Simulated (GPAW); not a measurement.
# Geometry or basis: what sets the conductance of a Pb chain with a Si atom on top of one atom

How well does a Pb chain with a Si atom on top of one atom conduct once its atoms have relaxed, and how much do cheaper levels lose?

Calculated with GPAW 26.7.0; GPAW LCAO, PAW setups; relaxation of the junction within the symmetry of its start, lead ends held, in the first sound run; inputs show where later runs differ.

**1. Starting point**

The cell holds 14 atoms: 13 Pb and 1 Si. Its edges and angles: a = 9.000 Å, b = 9.000 Å, c = 37.700 Å, α = 90.0°, β = 90.0°, γ = 90.0°. Regions: left lead, 6 atoms (6 Pb); channel, 2 atoms (1 Pb and 1 Si); right lead, 6 atoms (6 Pb). Vacuum lies along a and b. The structure is stacked along c, and the current runs across the ab planes.

**2. Relaxation**

Transmission follows bond lengths closely, so the atoms between the held lead ends are relaxed first, within whatever symmetry the start has.

Contents of run.py:

```python
import json
from ase import Atoms
from ase.constraints import FixAtoms
from ase.optimize import BFGS
from gpaw import GPAW, FermiDirac

device = Atoms(
    ['Pb', 'Pb', 'Pb', 'Pb', 'Pb', 'Pb', 'Pb', 'Si', 'Pb', 'Pb', 'Pb', 'Pb', 'Pb', 'Pb'],
    positions=[
        [4.50000, 4.50000, 1.45000],
        [4.50000, 4.50000, 4.35000],
        [4.50000, 4.50000, 7.25000],
        [4.50000, 4.50000, 10.15000],
        [4.50000, 4.50000, 13.05000],
        [4.50000, 4.50000, 15.95000],
        [4.50000, 4.50000, 18.85000],
        [6.91130, 4.50000, 18.85000],
        [4.50000, 4.50000, 21.75000],
        [4.50000, 4.50000, 24.65000],
        [4.50000, 4.50000, 27.55000],
        [4.50000, 4.50000, 30.45000],
        [4.50000, 4.50000, 33.35000],
        [4.50000, 4.50000, 36.25000]],
    cell=[[9.0, 0.0, 0.0], [0.0, 9.0, 0.0], [0.0, 0.0, 37.7]],
    pbc=True)

device.set_constraint(FixAtoms([0, 1, 2, 3, 4, 9, 10, 11, 12, 13]))
device.calc = GPAW(mode='lcao', basis='dzp', xc='PBE', h=0.18,
                   kpts={'size': (1, 1, 2), 'gamma': True},
                   symmetry={'tolerance': 1e-3, 'extra_ids': [1, 1, 1, 1, 1, 0, 0, 0, 0, 1, 1, 1, 1, 1]},
                   occupations=FermiDirac(0.1), maxiter=250,
                   mixer=dict(beta=0.1, nmaxold=8, weight=100.0),
                   convergence=dict(density=0.0001), txt='relax.txt')
path = []
opt = BFGS(device, maxstep=0.15)
opt.attach(lambda: path.append((device.get_potential_energy(), device.positions.tolist(), device.get_forces().tolist())))
relaxed = bool(opt.run(fmax=0.05, steps=50))
json.dump(dict(relaxed=relaxed, path=path, positions=device.positions.tolist(), moments=device.get_magnetic_moments().tolist(),
               forces=device.get_forces(apply_constraint=False).tolist()), open('result.json', 'w'))
```

Command:

```console
> OMP_NUM_THREADS=1 OPENBLAS_NUM_THREADS=1 python run.py
```

Log:

```text
Step          Energy          fmax
BFGS:    0      -29.583416        2.375280
BFGS:    1      -29.697051        1.687298
BFGS:    2      -29.819711        0.673579
BFGS:    3      -29.842807        0.391530
BFGS:    4      -29.860344        0.590111
BFGS:    5      -29.888468        0.859770
BFGS:    6      -29.964236        1.243180
BFGS:    7      -30.046768        1.486259
BFGS:    8      -30.125101        1.636023
BFGS:    9      -30.188356        1.729973
BFGS:   10      -30.230292        1.798046
BFGS:   11      -30.261523        1.817070
BFGS:   12      -30.312206        1.826673
BFGS:   13      -30.509093        1.772925
BFGS:   14      -30.759070        1.564363
BFGS:   15      -31.040584        1.594921
BFGS:   16      -31.365898        1.354825
BFGS:   17      -31.603848        0.536642
BFGS:   18      -31.621196        0.367011
BFGS:   19      -31.632095        0.183402
BFGS:   20      -31.632997        0.178610
BFGS:   21      -31.625725        0.421989
BFGS:   22      -31.637082        0.116655
BFGS:   23      -31.638972        0.113666
BFGS:   24      -31.634934        0.180804
BFGS:   25      -31.641820        0.023029
```

The job ended after 17 min (1 thread of Arm Neoverse V2, shared host; peak memory 1.7 GiB).

Step by step (22 of 26):

| step | energy less that of the first step (eV) | largest force (eV/Å) |
| --- | --- | --- |
| 1 | 0.0000 | 2.3753 |
| 2 | -0.1140 | 1.6873 |
| 3 | -0.2370 | 0.6736 |
| 5 | -0.2777 | 0.5901 |
| 6 | -0.3062 | 0.8598 |
| 7 | -0.3836 | 1.2432 |
| 8 | -0.4672 | 1.4863 |
| 9 | -0.5436 | 1.6360 |
| 11 | -0.6375 | 1.7980 |
| 12 | -0.6657 | 1.8171 |
| 13 | -0.7159 | 1.8267 |
| 14 | -0.9144 | 1.7729 |
| 15 | -1.1652 | 1.5644 |
| 16 | -1.4474 | 1.5949 |
| 18 | -2.0117 | 0.5366 |
| 19 | -2.0289 | 0.3670 |
| 20 | -2.0401 | 0.1834 |
| 21 | -2.0410 | 0.1786 |
| 22 | -2.0332 | 0.4220 |
| 24 | -2.0465 | 0.1137 |
| 25 | -2.0413 | 0.1808 |
| 26 | -2.0488 | 0.0230 |

The atoms that moved most (Å):

| atom | dx | dy | dz | length |
| --- | --- | --- | --- | --- |
| Pb7 | -1.142 | 0.000 | 0.000 | 1.142 |
| Pb9 | 0.757 | 0.000 | -0.427 | 0.869 |
| Pb6 | 0.757 | 0.000 | 0.427 | 0.869 |
| Si8 | -0.663 | 0.000 | 0.000 | 0.663 |

The relaxation lowered the energy of the cell by 2.05 eV (energies extrapolated to zero smearing; the optimiser's log prints free energies). The largest force left on a free atom is 0.023 eV/Å.

**3. Double-zeta polarised basis**

The script solves lead and junction separately, takes H and S in the orbital basis, and joins semi-infinite leads through their self-energies; the dzp basis is the working standard.

This step: GPAW LCAO, PAW setups; Landauer transmission from Green's functions with principal layers (ASE), zero bias (GPAW 26.7.0).

Contents of run.py:

```python
import json
import numpy as np
from ase import Atoms
from ase.transport.calculators import TransportCalculator
from gpaw import GPAW, FermiDirac
from gpaw.lcao.tools import get_lcao_hamiltonian
from scipy.linalg import eigh

# The junction with lead layers at both ends, along the third cell vector
device = Atoms(
    ['Pb', 'Pb', 'Pb', 'Pb', 'Pb', 'Pb', 'Pb', 'Si', 'Pb', 'Pb', 'Pb', 'Pb', 'Pb', 'Pb'],
    positions=[
        [4.50000, 4.50000, 1.45000],
        [4.50000, 4.50000, 4.35000],
        [4.50000, 4.50000, 7.25000],
        [4.50000, 4.50000, 10.15000],
        [4.50000, 4.50000, 13.05000],
        [5.25682, 4.50000, 16.37677],
        [3.35752, 4.50000, 18.85000],
        [6.24843, 4.50000, 18.85000],
        [5.25682, 4.50000, 21.32323],
        [4.50000, 4.50000, 24.65000],
        [4.50000, 4.50000, 27.55000],
        [4.50000, 4.50000, 30.45000],
        [4.50000, 4.50000, 33.35000],
        [4.50000, 4.50000, 36.25000]],
    cell=[[9.0, 0.0, 0.0], [0.0, 9.0, 0.0], [0.0, 0.0, 37.7]],
    pbc=True)

# One principal layer of the lead: the first 3 atoms of the device
lead = Atoms(
    ['Pb', 'Pb', 'Pb'],
    positions=[
        [4.50000, 4.50000, 1.45000],
        [4.50000, 4.50000, 4.35000],
        [4.50000, 4.50000, 7.25000]],
    cell=[[9.0, 0.0, 0.0], [0.0, 9.0, 0.0], [0.0, 0.0, 8.7]],
    pbc=True)

settings = dict(mode='lcao', basis='dzp', xc='PBE', h=0.2,
                occupations=FermiDirac(0.1), maxiter=250,
                mixer=dict(beta=0.1, nmaxold=8, weight=100.0),
                convergence=dict(density=0.0001))
energies = np.arange(-2, 2 + 1e-9, 0.025)
eta = 0.0001
n1, n2 = 1, 1
# k and -k transmit alike, so half of the mesh across the current serves
mesh = [(i, j) for i in range(n1) for j in range(n2) if (i, j) <= (-i % n1, -j % n2)]
weights = np.array([1 if (i, j) == (-i % n1, -j % n2) else 2 for i, j in mesh]) / (n1 * n2)


def ground_state(atoms, size, txt):
    atoms.calc = GPAW(kpts={'size': size, 'gamma': True}, symmetry={'tolerance': 1e-3}, txt=txt, **settings)
    atoms.get_potential_energy()
    return atoms.calc.get_fermi_level()


def blocks(atoms, fermi, points, nz, cells):
    """H - E_F S and S between cell 0 and the cells above it, at each point across the current."""
    kz = np.arange(nz) / nz
    calc = atoms.calc.fixed_density(kpts=[(*k, z) for k in points for z in kz], symmetry='off', txt=None)
    H, S = get_lcao_hamiltonian(calc)
    H = (H - fermi * S).reshape(len(H), len(points), nz, *S.shape[1:])
    S = S.reshape(H.shape[1:])
    phases = [np.exp(-2j * np.pi * kz * R) / nz for R in cells]
    return [(np.einsum('skzij,z->ksij', H, p), np.einsum('kzij,z->kij', S, p)) for p in phases]


def pair(a, b):
    return np.block([[a, b], [b.T.conj(), a]])


def count_channels(h, s, cells, nk=240):
    """Half the number of times that the lead's bands cross each energy, unfolded to its shortest repeat."""
    b = len(h) // cells
    bands = []
    for k in (np.arange(nk + 1) + 0.5) / nk:
        hk, sk = h[:b, :b].copy(), s[:b, :b].copy()
        for R in range(1, cells):
            phase, block = np.exp(2j * np.pi * k * R), slice(R * b, (R + 1) * b)
            hk += h[:b, block] * phase + (h[:b, block] * phase).T.conj()
            sk += s[:b, block] * phase + (s[:b, block] * phase).T.conj()
        w, u = eigh(sk)
        x = u[:, w > 1e-5] / w[w > 1e-5]**0.5  # drop near-dependent combinations
        bands.append(np.r_[eigh(x.T.conj() @ hk @ x, eigvals_only=True), [1e9] * (w <= 1e-5).sum()])
    below = np.array(bands)[:, :, None] < energies
    return (below[1:] != below[:-1]).sum((0, 1)) / 2


fermi_lead = ground_state(lead, (1, 1, 13), 'lead.txt')
fermi_device = ground_state(device, (1, 1, 2), 'device.txt')
T, channels, eigen, tail, misfit, shifts = [], [], [], 0.0, 0.0, []
for first in range(0, len(mesh), 566):
    points = [(i / n1, j / n2) for i, j in mesh[first:first + 566]]
    (H0k, S0k), (H1k, S1k), (H2k, _) = blocks(lead, fermi_lead, points, 5, range(3))
    [(Hk, Sk)] = blocks(device, fermi_device, points, 2, [0])
    tail = max(tail, abs(H2k).max())
    for H0, S0, H1, S1, H, S in zip(H0k, S0k, H1k, S1k, Hk, Sk):
        n = len(S0)
        # Shift the lead onto the potential of the device's first layer
        shift = ((H[:, 0, 0] - H0[:, 0, 0]) / S0[0, 0]).real.mean()
        shifts.append(shift)
        misfit = max(misfit, abs(H[:, :n, :n] - H0 - shift * S0).max())
        Tk, Ck, Ek = [], [], []
        for s in range(len(H)):
            t = s % len(H0)  # a lead without moments serves both spins
            h1, s1 = pair(H0[t] + shift * S0, H1[t] + shift * S1), pair(S0, S1)
            leads = dict(h1=h1, s1=s1, energies=energies, eta=eta, eta1=eta, eta2=eta)
            calc = TransportCalculator(h=H[s], s=S, eigenchannels=3, **leads)
            Tk.append(calc.get_transmission())
            Ek.append(np.sort(calc.eigenchannels_ne, axis=0)[::-1])
            Ck.append(count_channels(h1, s1, 6))
        T.append(Tk)
        channels.append(Ck)
        eigen.append(Ek)
T, channels = np.array(T), np.array(channels)
mean, open_channels = np.einsum('kse,k->se', T, weights), np.einsum('kse,k->se', channels, weights)

print(f'basis functions: device {len(S)}, principal layer {n}')
print(f'Fermi level: lead {fermi_lead:.4f} eV, device {fermi_device:.4f} eV; lead shifted by {np.mean(shifts):.4f} eV')
print(f'largest coupling past the next layer {tail:.2e} eV, largest misfit of the first layer {misfit:.3f} eV')
print('  E-E_F (eV)   ' + 'T (one spin)  channels')
for e, t, c in zip(energies, mean.T, open_channels.T):
    print(f'{e:10.3f}  ', *[f'{x:11.4e}' for x in t], *[f'{x:9.4f}' for x in c])

kT = 8.617333e-5 * 300
fine = np.linspace(energies[0], energies[-1], 4001)
both = np.exp(np.interp(fine, energies, np.log(np.maximum(mean.sum(0) * 2 / len(mean), 1e-30))))
fermi = lambda mu: 1 / (1 + np.exp(np.clip((fine - mu) / kT, -200, 200)))
slope = fermi(0) * (1 - fermi(0)) / kT
G = np.trapezoid(both * slope, fine) / 2
seebeck = -np.trapezoid(both * slope * fine, fine) / (2 * G * 300) * 1e6
print(f'conductance at 300 K: {G:.5g} G0 a cell; thermopower {seebeck:.4g} uV/K')
bias = [0.1, 0.2, 0.5, 1.0, 1.5, 2.0]
current = [38.74 * np.trapezoid(both * (fermi(V / 2) - fermi(-V / 2)), fine) for V in bias]
for V, I in zip(bias, current):
    print(f'current from the zero-bias T(E) at {V} V: {I:.5g} uA')
zero = abs(energies).argmin()
json.dump(dict(energies=energies.tolist(), T=mean.tolist(), channels=open_channels.tolist(), G=G, seebeck=seebeck,
               bias=bias, current=current, tail=tail, misfit=misfit, shift=np.mean(shifts), n_device=len(S), n_lead=n,
               fermi=[fermi_lead, fermi_device], energy=device.get_potential_energy(),
               moments=device.get_magnetic_moments().tolist(), mesh=mesh, weights=weights.tolist(),
               T_k=T[:, :, zero].tolist(), eigen=np.array(eigen[0]).tolist()), open('result.json', 'w'))
```

Log:

```text
basis functions: device 312, principal layer 69
Fermi level: lead -2.5493 eV, device -2.4260 eV; lead shifted by 0.0148 eV
largest coupling past the next layer 2.76e-08 eV, largest misfit of the first layer 0.052 eV
  E-E_F (eV)   T (one spin)  [channel counts left out]
    -2.000    8.2694e-01
    -1.975    8.5222e-01
    -1.950    8.7517e-01
    -1.925    8.9586e-01
    -1.900    9.1433e-01
    -1.875    9.3068e-01
    -1.850    9.4498e-01
    -1.825    9.5732e-01
    -1.800    9.6780e-01
    -1.775    9.7654e-01
    -1.750    9.8364e-01
    -1.725    9.8922e-01
    -1.700    9.9340e-01
    -1.675    9.9632e-01
    -1.650    9.9811e-01
    -1.625    9.9891e-01
[...]
1.825    1.3481e+00
     1.850    1.3502e+00
     1.875    1.3574e+00
     1.900    1.3696e+00
     1.925    1.3866e+00
     1.950    1.4081e+00
     1.975    1.4336e+00
     2.000    1.4624e+00
conductance at 300 K: 0.98926 G0 a cell; thermopower -6.358 uV/K
current from the zero-bias T(E) at 0.1 V: 7.6697 uA
current from the zero-bias T(E) at 0.2 V: 15.358 uA
current from the zero-bias T(E) at 0.5 V: 38.528 uA
current from the zero-bias T(E) at 1.0 V: 79.238 uA
current from the zero-bias T(E) at 1.5 V: 116.7 uA
current from the zero-bias T(E) at 2.0 V: 147.88 uA
```

Run time: 60 s. Hardware: 1 thread; peak memory 1.2 GiB.

This step gave:

| Quantity | Value |
| --- | --- |
| conductance | 0.9893 G₀ |
| thermopower | -6.358 μV/K |
| largest coupling past the next principal layer | 2.76e-8 eV |
| largest misfit of the first principal layer | 0.05190 eV |
| shift that aligns the lead | 0.01477 eV |
| basis functions of the junction | 312 |
| basis functions of a principal layer | 69 |
| transmission at the Fermi level (one spin) | 0.9876 |

One spin. The transmission, zone mean by energy, zero at the Fermi level:

| energy (eV) | transmission, zone mean |
| --- | --- |
| -2.000 | 0.827 |
| -1.800 | 0.968 |
| -1.625 | 0.999 |
| -1.600 | 0.999 |
| -1.400 | 0.986 |
| -1.200 | 0.985 |
| -1.000 | 0.200 |
| -0.950 | 0.967 |
| -0.800 | 0.494 |
| -0.600 | 0.515 |
| -0.400 | 0.609 |
| -0.200 | 0.795 |
| 0.000 | 0.988 |
| 0.200 | 1.20 |
| 0.400 | 1.53 |
| 0.500 | 1.60 |
| 0.600 | 1.48 |
| 0.800 | 1.16 |
| 1.000 | 1.12 |
| 1.200 | 1.33 |
| 1.250 | 1.52 |
| 1.400 | 1.58 |
| 1.475 | 1.64 |
| 1.600 | 1.52 |
| 1.800 | 1.35 |
| 2.000 | 1.46 |

Not self-consistent under bias; the bias window is split evenly. The current through one cell, from the zero-bias transmission by bias:

| bias (V) | current through one cell, from the zero-bias transmission (μA) |
| --- | --- |
| 0.100 | 7.67 |
| 0.200 | 15.4 |
| 0.500 | 38.5 |
| 1.000 | 79.2 |
| 1.500 | 117 |
| 2.000 | 148 |

Table of transmission of the three most open eigenchannels by energy, zero at the Fermi level:

| energy (eV) | channel 1 | channel 2 | channel 3 |
| --- | --- | --- | --- |
| -2.000 | 0.827 | 0 | 0 |
| -1.900 | 0.914 | 0 | 0 |
| -1.800 | 0.968 | 0 | 0 |
| -1.700 | 0.993 | 0 | 0 |
| -1.600 | 0.999 | 0 | 0 |
| -1.500 | 0.993 | 0 | 0 |
| -1.400 | 0.986 | 0 | 0 |
| -1.300 | 0.990 | 0 | 0 |
| -1.200 | 0.985 | 0 | 0 |
| -1.100 | 0.0919 | 0 | 0 |
| -1.000 | 0.200 | 0 | 0 |
| -0.900 | 0.506 | 0 | 0 |
| -0.800 | 0.494 | 1.4e-12 | 0 |
| -0.700 | 0.481 | 1.8e-9 | 6.8e-10 |
| -0.600 | 0.478 | 0.0217 | 0.0157 |
| -0.500 | 0.480 | 0.0366 | 0.0335 |
| -0.400 | 0.483 | 0.0768 | 0.0491 |
| -0.300 | 0.491 | 0.139 | 0.0667 |
| -0.200 | 0.501 | 0.213 | 0.0813 |
| -0.100 | 0.507 | 0.336 | 0.0989 |
| 0.000 | 0.515 | 0.377 | 0.0951 |
| 0.100 | 0.517 | 0.468 | 0.0946 |
| 0.200 | 0.589 | 0.515 | 0.0928 |
| 0.300 | 0.752 | 0.513 | 0.0911 |
| 0.400 | 0.927 | 0.511 | 0.0909 |
| 0.500 | 0.996 | 0.512 | 0.0931 |
| 0.600 | 0.871 | 0.515 | 0.0986 |
| 0.700 | 0.667 | 0.522 | 0.108 |
| 0.800 | 0.531 | 0.503 | 0.124 |
| 0.900 | 0.565 | 0.399 | 0.145 |
| 1.000 | 0.603 | 0.338 | 0.175 |
| 1.100 | 0.666 | 0.309 | 0.212 |
| 1.200 | 0.765 | 0.315 | 0.252 |
| 1.300 | 0.892 | 0.290 | 0.202 |
| 1.400 | 0.990 | 0.321 | 0.266 |
| 1.500 | 0.970 | 0.347 | 0.301 |
| 1.600 | 0.821 | 0.366 | 0.338 |
| 1.700 | 0.634 | 0.395 | 0.382 |
| 1.800 | 0.479 | 0.475 | 0.397 |
| 1.900 | 0.601 | 0.410 | 0.359 |
| 2.000 | 0.764 | 0.422 | 0.277 |

Couplings past the next layer reach 2.8e-8 eV, small enough to drop; the matrix elements of the cell's first layer differ from the bulk lead's by up to 0.052 eV. That layer keeps its own values in the calculation, and only beyond it is the lead taken as perfect. The Fermi levels of lead and junction count from different zeros of potential, one for each periodic cell; with both set to zero, the small remaining shift is what aligns them. Without spin-orbit coupling, which is large for these atoms, channel counts and T are those of the scalar-relativistic bands. By hand: G = 0.9893 × 77.48 μS = 76.6 μS, a resistance of 13.0 kΩ; at 0.1 V a linear junction would pass 7.66 μA, and the integral over the bias window gives 7.67 μA. Mott's formula, S = -(π²/3)(k_B²T/e) d ln T/dE, has the prefactor 7.33 μV/K·eV at 300 K; T = 0.9665 at -0.025 eV and 1.009 at 0.025 eV give a slope of 0.866 per eV and S = -6.35 μV/K, beside -6.36 μV/K from the thermal integral, which interpolates the same grid.

[end of part 1 of 3]

[Logs are printed without paths, hosts, clocks, repeated set-up lines and the standing remarks that a program may print on its own settings, such as how far it seeks lower states.]

[Hosts, paths, dates, database ids (printed as entryN), source tags and the programs' standing remarks are cut or masked in the printed files.]
